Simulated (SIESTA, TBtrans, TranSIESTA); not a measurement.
# Green-function transport: Pt chain with one Ti atom in line (relaxed at zero bias, lead layers held), part 3 of 6

Aim: the current through Pt chain with one Ti atom in line (relaxed at zero bias, lead layers held) as the bias grows, with the potential solved under bias. The current runs along the third cell vector; the first and last atoms are layers of the leads.

SIESTA 5.4.2, TranSIESTA 5.4.2 and TBtrans 5.4.2; LDA, numerical atomic orbitals (DZP), PseudoDojo norm-conserving files converted to PSML; Green functions with half-infinite leads (the session's first sound run).

So far. Step 3 (The electrode): SIESTA lists orbital radii in bohr. The longest on the lead's atoms, 6.32 bohr, is 3.34 Å, so two such orbitals overlap up to 6.69 Å; the nearest atoms of layers two apart are 12.00 Å apart. The projectors of the pseudopotentials let the Hamiltonian reach a little farther than the overlap. Step 4 (Self-consistent junction, 0 V, case first run): The open region is not held to a fixed charge; it ends 0.032 electron under neutrality, which can shift levels.

**5. T(E) at 0 V, case first run**

This step: LDA, numerical atomic orbitals (DZP), PseudoDojo norm-conserving files converted to PSML; open system by non-equilibrium Green functions (TBtrans 5.4.2).

With the Hamiltonian fixed, the transmission follows on an energy grid along the real axis; no further self-consistency is needed.

Input file TBT.fdf:

```
TS.Voltage 0 eV
%block TBT.k
  1 0 0 0.0
  0 1 0 0.0
  0 0 1 0.0
%endblock TBT.k
%block TBT.Contour.line
  from -2.0125 eV to 2.0125 eV
  delta 0.025 eV
  method mid-rule
%endblock TBT.Contour.line
TBT.T.Bulk true
TBT.DOS.Gf true
TBT.T.Eig 3
TBT.Elecs.Eta 0.0001 eV
TBT.DOS.A true
TBT.Current.Orb true
%include DEV.fdf
```

On the command line:

```
$ OMP_NUM_THREADS=1 mpirun -n 4 tbtrans TBT.fdf > main.tbt0.out
```

Output:

```text
[set-up: chosen lines alone; mixer, timer, moment and ruler lines and repeats of a warning are left out throughout]
                           *  WELCOME TO TBtrans  *
reinit: Reading from file TBT.fdf
reinit: System Label: DEV
tbt: Number of transport k-points = 1
tbt: Electronic temperature (reference)             =  300.0000 K
tbt: No applied bias
tbt:           >> Electrodes <<
tbt: >> Left
tbt:   Chemical shift                               =    0.000000 eV
tbt:   Electronic temperature                       =  300.000000 K
tbt:   Electrode self-energy imaginary Eta          =  0.1000E-03 eV
tbt: >> Right
tbt:   Chemical shift                               =    0.000000 eV
tbt:   Electronic temperature                       =  300.000000 K
tbt:   Electrode self-energy imaginary Eta          =  0.1000E-03 eV
ts:              >> TBtrans contour <<
 Left principal cell is perfect!
 Right principal cell is perfect!
Region (5): [A]-device
  [ 5 -- 9 ]
  [ 1 -- 4 ]
  [ 5 -- 7 ]
  [ 10 -- 13 ]
  [ 7 -- 9 ]
Region (3): [TRI] device region
tbt: [memory] sum of electrode and sparse: 1.105 MB
tbt: Estimated file size of DEV.TBT.nc: 4.598 MB
[...]
Currents (ensure entire Fermi function window):
Left -> Right, V [V] / I [A]:  0.00000     V /  0.00000     A
Left -> Right, V [V] / P [W]:  0.00000     V /  0.00000     W
```

Wall time 2.4 s (4 MPI ranks of Arm Neoverse V2, shared host); peak memory 0.18 GiB.

This step gave:

```yaml
transmission_at_the_fermi_level: 1.337
open_channels_of_the_lead: 3.998
conductance: 1.336 G₀
thermopower: -0.8889 μV/K
```

One spin. Transmission against energy, zero at the Fermi level:

```
energy (eV)  transmission
     -2.000          1.13
     -1.900         0.650
     -1.825         0.697
     -1.800         0.694
     -1.700         0.617
     -1.600          1.29
     -1.550          1.43
     -1.500          1.36
     -1.400          1.25
     -1.300          1.19
     -1.200          1.16
     -1.100          1.14
     -1.000          1.14
     -0.900          1.15
     -0.800          1.16
     -0.700          1.18
     -0.600          1.20
     -0.500          1.22
     -0.400          1.24
     -0.300          1.27
     -0.200          1.30
     -0.100          1.32
      0.000          1.34
      0.100          1.35
      0.125          1.35
      0.200          1.34
      0.300          1.29
      0.400          1.17
      0.500          1.11
      0.600          1.03
      0.700         0.914
      0.800         0.850
      0.900         0.858
      1.000         0.864
      1.100         0.871
      1.200         0.878
      1.300         0.888
      1.375         0.989
      1.400         0.840
      1.500         0.881
      1.600         0.889
      1.700         0.895
      1.800         0.900
      1.900         0.905
      2.000         0.910
```

Mulliken DOS an atom, one spin over height of the atomic layer and energy from the Fermi level.

Values in states/eV, 22 rows by 5 columns, each cell a mean:
```
0.07 0.05 0.09 0.05 0.07
0.07 0.05 0.09 0.05 0.07
0.07 0.05 0.11 0.05 0.07
0.08 0.10 0.37 0.10 0.08
0.08 0.06 0.10 0.06 0.08
0.08 0.05 0.09 0.05 0.08
0.09 0.05 0.10 0.05 0.09
0.29 0.10 0.19 0.10 0.29
0.44 0.12 0.29 0.12 0.44
0.96 0.14 0.29 0.14 0.96
1.21 0.15 0.31 0.15 1.21
1.56 0.15 0.31 0.15 1.56
3.28 0.19 0.33 0.19 3.28
2.43 0.19 0.30 0.19 2.43
1.95 0.20 0.29 0.20 1.95
1.55 0.23 0.28 0.23 1.55
1.13 0.26 0.28 0.26 1.13
0.77 0.28 0.30 0.28 0.77
0.73 0.45 0.36 0.45 0.73
0.96 1.25 0.61 1.25 0.96
0.49 0.42 0.19 0.42 0.49
0.57 1.40 1.39 1.40 0.57
```
Columns: height of the atomic layer (Å) from 10.8 to 20.2 (not evenly spaced); rows upwards: energy from the Fermi level (eV) from -2 to 2.

One spin. The open channels of the lead by energy, zero at the Fermi level:

```
energy (eV)  open channels of the lead
     -2.000                       3.00
     -1.900                       3.00
     -1.800                       3.00
     -1.700                       3.00
     -1.600                       4.00
     -1.500                       4.00
     -1.400                       4.00
     -1.300                       4.00
     -1.200                       4.00
     -1.100                       4.00
     -1.000                       5.99
     -0.900                       5.99
     -0.800                       5.99
     -0.700                       5.99
     -0.600                       5.99
     -0.500                       5.99
     -0.400                       5.99
     -0.300                       5.99
     -0.200                       5.99
     -0.100                       4.00
      0.000                       4.00
      0.100                       4.00
      0.200                       4.00
      0.300                       4.00
      0.400                       3.00
      0.500                       3.00
      0.600                       3.00
      0.700                       3.00
      0.800                      1.000
      0.900                      1.000
      1.000                      1.000
      1.100                      1.000
      1.200                      1.000
      1.300                      1.000
      1.400                      1.000
      1.500                      1.000
      1.600                      1.000
      1.700                      1.000
      1.800                      1.000
      1.900                      1.000
      2.000                      1.000
```

The density of states, device has structure finer than the step of the table below, so its rows give means over 0.2 eV, whole bins alone (the curve runs from -2 to 2 eV). Peaks (eV: height): -1.60: 7.15, -0.20: 8.64, 1.38: 16.1.

One spin; device region. The density of states, device by energy, zero at the Fermi level; means over each step:

```
energy (eV)  density of states, device (states/eV)
       -1.8                                   1.89
       -1.6                                   4.35
       -1.4                                   2.84
       -1.2                                   2.39
       -1.0                                   3.13
       -0.8                                   3.95
       -0.6                                   4.78
       -0.4                                   5.98
       -0.2                                   6.44
        0.0                                   3.02
        0.2                                   2.93
        0.4                                   1.64
        0.6                                   1.08
        0.8                                  0.439
        1.0                                  0.364
        1.2                                  0.367
        1.4                                   2.56
        1.6                                  0.360
        1.8                                  0.331
```

The eigenchannel transmission by energy, zero at the Fermi level:

```
energy (eV)  channel 1  channel 2  channel 3
     -2.000      0.811      0.158      0.158
     -1.900      0.355      0.147      0.147
     -1.800      0.414      0.140      0.140
     -1.700      0.348      0.135      0.135
     -1.600      0.850      0.173      0.131
     -1.500      0.955      0.150      0.130
     -1.400      0.877      0.130      0.130
     -1.300      0.838      0.131      0.131
     -1.200      0.820      0.133      0.133
     -1.100      0.811      0.136      0.136
     -1.000      0.807      0.141      0.141
     -0.900      0.807      0.146      0.146
     -0.800      0.809      0.152      0.152
     -0.700      0.812      0.159      0.159
     -0.600      0.816      0.167      0.167
     -0.500      0.821      0.175      0.175
     -0.400      0.826      0.184      0.184
     -0.300      0.831      0.192      0.192
     -0.200      0.836      0.200      0.200
     -0.100      0.842      0.206      0.206
      0.000      0.847      0.210      0.210
      0.100      0.852      0.211      0.211
      0.200      0.856      0.206      0.206
      0.300      0.854      0.195      0.195
      0.400      0.814      0.176      0.176
      0.500      0.823      0.145      0.145
      0.600      0.833     0.0996     0.0996
      0.700      0.842     0.0360     0.0360
      0.800      0.850     1.4e-8     1.4e-8
      0.900      0.858     2.9e-9     2.9e-9
      1.000      0.864     1.4e-9     1.4e-9
      1.100      0.871    9.7e-10    9.7e-10
      1.200      0.878    8.4e-10    8.4e-10
      1.300      0.888    9.0e-10    9.0e-10
      1.400      0.840     1.3e-9     1.3e-9
      1.500      0.881     2.8e-9     2.8e-9
      1.600      0.889     2.8e-8     2.8e-8
      1.700      0.895     9.6e-9     9.6e-9
      1.800      0.900     1.2e-9     1.2e-9
      1.900      0.905    4.2e-10    4.2e-10
      2.000      0.910    2.1e-10    2.1e-10
```

The conductance is 1.34 G0. The largest eigenchannels at the Fermi level pass 0.85, 0.21 and 0.21; of T(E_F) = 1.34, 0.070 runs in channels that were not listed. By hand: With G0 = 2e²/h = 77.48 µS, G = 1.34 × 77.48 µS = 103 µS, a resistance of 9.66 kΩ. Mott's formula S = −(π²k²T/3e) d ln T/dE has the factor 7.33 µV/K × eV at 300 K; T(−0.05 eV) = 1.327 and T(+0.05 eV) = 1.344 give a slope of 0.127 per eV and S ≈ -0.932 µV/K, against -0.889 from the full integral.

(Continued in part 4 of 6.)

[Logs are printed without paths, hosts, clocks, repeated set-up lines and the standing remarks that a program may print on its own settings, such as how far it seeks lower states.]

[Hosts, paths, dates, database ids (printed as entryN), source tags and the programs' standing remarks are cut or masked in the printed files.]

[The hand estimate by Mott's formula is printed only where it lies within 25 % of the full integral.]
